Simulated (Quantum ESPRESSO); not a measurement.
**The (110) face of zinc-blende GaP (22-atom slab): surface electronic structure**

How far below the vacuum do the levels of the (110) face of zinc-blende GaP (22-atom slab) lie, and where along the normal do they sit?

Main program and level: Quantum ESPRESSO 7.5; DFT, PBEsol, plane waves, ultrasoft GBRV pseudopotentials, scalar-relativistic.

### 1. The structure

The cell holds 22 atoms: 11 P and 11 Ga. Its edges and angles: a = 3.854 Å, b = 5.451 Å, c = 33.572 Å, α = 90.0°, β = 90.0°, γ = 90.0°. It derives from GaP. How the cell was made: stoichiometric; both faces alike; atomic planes: 11. Regions: L1, 2 atoms (1 Ga and 1 P); L2, 2 atoms (1 Ga and 1 P); L3, 2 atoms (1 Ga and 1 P); mid, 2 atoms (1 Ga and 1 P); rest, 14 atoms (7 Ga and 7 P). Vacuum lies along c.

### 2. Relaxing the atoms

The cut or typed positions aren't at rest, and spectra shift with geometry, so the relaxation comes first. 10 atoms are held to stand for the bulk.

Contents of relax.in:

```
&control
  calculation = 'relax'
  prefix = 'pes'
  outdir = './tmp'
  pseudo_dir = './pp'
  tprnfor = .true.
  nstep = 45
  forc_conv_thr = 0.00117
/
&system
  ibrav = 0
  nat = 22
  ntyp = 2
  ecutwfc = 40.0
  ecutrho = 200.0
  occupations = 'smearing'
  nbnd = 149
  smearing = 'fd'
  degauss = 0.00147
/
&electrons
  conv_thr = 1.3e-07
  mixing_beta = 0.3
  electron_maxstep = 120
  mixing_mode = 'local-TF'
/
&ions
/
ATOMIC_SPECIES
P 30.9738 p_pbesol_v1.5.uspp.F.UPF
Ga 69.7230 ga_pbesol_v1.4.uspp.F.UPF
CELL_PARAMETERS angstrom
 3.854439064 0.000000000 0.000000000
 0.000000000 5.451000000 0.000000000
 0.000000000 0.000000000 33.572195321
ATOMIC_POSITIONS crystal
P 0.500000000 0.250000000 0.791494124
Ga 0.000000000 0.000000000 0.779579502
Ga 0.500000000 0.500000000 0.729620913
P 0.000000000 0.750000000 0.729620913
Ga 0.000000000 0.000000000 0.672215684
P 0.500000000 0.250000000 0.672215684
Ga 0.500000000 0.500000000 0.614810456 0 0 0
P 0.000000000 0.750000000 0.614810456 0 0 0
Ga 0.000000000 0.000000000 0.557405228 0 0 0
P 0.500000000 0.250000000 0.557405228 0 0 0
Ga 0.500000000 0.500000000 0.500000000 0 0 0
P 0.000000000 0.750000000 0.500000000 0 0 0
Ga 0.000000000 0.000000000 0.442594772 0 0 0
P 0.500000000 0.250000000 0.442594772 0 0 0
Ga 0.500000000 0.500000000 0.385189544 0 0 0
P 0.000000000 0.750000000 0.385189544 0 0 0
Ga 0.000000000 0.000000000 0.327784316
P 0.500000000 0.250000000 0.327784316
Ga 0.500000000 0.500000000 0.270379087
P 0.000000000 0.750000000 0.270379087
Ga 0.000000000 0.000000000 0.220420498
P 0.500000000 0.250000000 0.208505876
K_POINTS automatic
6 4 1 0 0 0
```

On the command line:

```bash
> OMP_NUM_THREADS=1 mpirun -n 4 pw.x -nk 2 -in relax.in > relax.out
```

The log of the run:

```text
Program PWSCF v.7.5 starts

     This program is part of the open-source Quantum ESPRESSO suite
     for quantum simulation of materials; please cite
         "P. Giannozzi et al., J. Phys.:Condens. Matter 21 395502 (2009);
         "P. Giannozzi et al., J. Phys.:Condens. Matter 29 465901 (2017);
         "P. Giannozzi et al., J. Chem. Phys. 152 154105 (2020);
          URL
     in publications or presentations arising from this work. More details at

     Parallel version (MPI & OpenMP), running on       4 processor cores
     Number of MPI processes:                 4
     Threads/MPI process:                     1

     MPI processes distributed on     1 nodes
     66072 MiB available memory on the printing compute node when the environment starts

     Current dimensions of program PWSCF are:
     Max number of different atomic species (ntypx) = 10
     Max number of k-points (npk) =  40000
     Max angular momentum in pseudopotentials (lmaxx) =  4
     Message from routine setup:
     using ibrav=0 with symmetry is DISCOURAGED, use correct ibrav instead

     K-points division:     npool     =       2
     R & G space division:  proc/nbgrp/npool/nimage =       2
     Subspace diagonalization in iterative solution of the eigenvalue problem:
     a serial algorithm will be used

     Parallelization info
     --------------------
     sticks:   dense  smooth     PW     G-vecs:    dense   smooth      PW
     Min         603     476    138               113731    81382   12922
     Max         604     477    139               113736    81393   12941
     Sum        1207     953    277               227467   162775   25863

     Using Slab Decomposition

     bravais-lattice index     =            0
     lattice parameter (alat)  =       7.2838  a.u.
     unit-cell volume          =    4760.0740 (a.u.)^3
     number of atoms/cell      =           22
     number of atomic types    =            2
     number of electrons       =       264.00
     number of Kohn-Sham states=          149
     kinetic-energy cutoff     =      40.0000  Ry
     charge density cutoff     =     200.0000  Ry
     scf convergence threshold =      1.3E-07
     mixing beta               =       0.3000
     number of iterations used =            8  local-TF  mixing
     energy convergence thresh.=      1.0E-04
     force convergence thresh. =      1.2E-03
     Exchange-correlation= SLA  PW   PSX  PSC
                           (   1   4  10   8   0   0   0)
     nstep                     =           45

     celldm(1)=   7.283834  celldm(2)=   0.000000  celldm(3)=   0.000000
     celldm(4)=   0.000000  celldm(5)=   0.000000  celldm(6)=   0.000000

     crystal axes: (cart. coord. in units of alat)
               a(1) = (   1.000000   0.000000   0.000000 )
[...]
k = 0.3333-0.3536 0.0000 ( 20278 PWs)   bands (ev):

[...]
k =-0.5000 0.0000 0.0000 ( 20302 PWs)   bands (ev):

[...]
k =-0.5000 0.1768 0.0000 ( 20312 PWs)   bands (ev):

[...]
6.1918   6.1956   6.6940   6.7434   7.3003

          k =-0.5000-0.3536 0.0000 ( 20388 PWs)   bands (ev):

[...]
1.6113   1.6744   2.2369   2.3782   3.9984   4.2381   4.8722   5.3059
     5.6164   6.0311   6.2925   6.5608   6.7237   6.8138   6.8516   7.0782
     7.1225   7.1354   7.1886   7.3236   7.4250

     the Fermi energy is     3.4101 ev

!    total energy              =   -4735.62583554 Ry
[...]
smearing contrib. (-TS)   =      -0.00000000 Ry
     internal energy E=F+TS    =   -4735.62583554 Ry

     The total energy is F=E-TS. E is the sum of the following terms:
     one-electron contribution =  -21692.62761502 Ry
     hartree contribution      =   10890.43911240 Ry
     xc contribution           =    -592.58041688 Ry
     ewald contribution        =    6659.14308397 Ry

     convergence has been achieved in  11 iterations

[...]
Forces acting on atoms (cartesian axes, Ry/au):

[...]
atom   21 type  2   force =     0.00000000    0.02027767    0.02863428
     atom   22 type  1   force =     0.00000000    0.01007255   -0.00907426

     Total force =     0.063620     Total SCF correction =     0.000796
     Energy error            =      1.8E-02 Ry
     Gradient error          =      2.9E-02 Ry/Bohr

     number of scf cycles    =   3
     number of bfgs steps    =   2

     energy             old  =   -4735.6081683007 Ry
     energy             new  =   -4735.6258355385 Ry

     CASE: energy            _new < energy            _old

     new trust radius        =       0.1030957213 bohr
     new conv_thr            =       0.0000000318 Ry

ATOMIC_POSITIONS (crystal)
[...]
Ga               0.5000000000        0.5000000000        0.3851895440    0   0   0
P                0.0000000000        0.7500000000        0.3851895440    0   0   0
[...]
Ga              -0.0000000000        0.0327901380        0.2206929484
P                0.5000000000        0.2480728574        0.2081876612

     XML data file
     NEW-OLD atomic charge density approx. for the potential

     Check: negative core charge=   -0.000001

[...]
per-process dynamical memory:   334.7 Mb

     Self-consistent Calculation

[...]
c_bands:  1 eigenvalues not converged
[...]
ethr =  9.46E-08,  avg # of iterations =  2.1

     negative rho (up, down):  3.184E-04 0.000E+00

     total cpu time spent up to now is     1499.0 secs

     total energy              =   -4735.63275032 Ry
     estimated scf accuracy    <       0.00007877 Ry

     iteration #  6     ecut=    40.00 Ry     beta= 0.30
     Davidson diagonalization with overlap
     ethr =  2.98E-08,  avg # of iterations =  4.8

     negative rho (up, down):  4.592E-04 0.000E+00

     total cpu time spent up to now is     1526.0 secs

     total energy              =   -4735.63276193 Ry
     estimated scf accuracy    <       0.00003632 Ry

     iteration #  7     ecut=    40.00 Ry     beta= 0.30
     Davidson diagonalization with overlap
```

It took 26 min on 4 MPI ranks of Arm Neoverse V2, shared host.

The run was cut off at its time limit.

[end of part 1 of 4]

[Logs are printed without paths, hosts, clocks, repeated set-up lines and the standing remarks that a program may print on its own settings, such as how far it seeks lower states.]

[Hosts, paths, dates, database ids (printed as entryN), source tags and the programs' standing remarks are cut or masked in the printed files.]

[Maps of the electrostatic potential energy from the unnamed code leave out the sawtooth potential of an applied field or a dipole correction, so their vacuum need not be flat; work functions include it.]
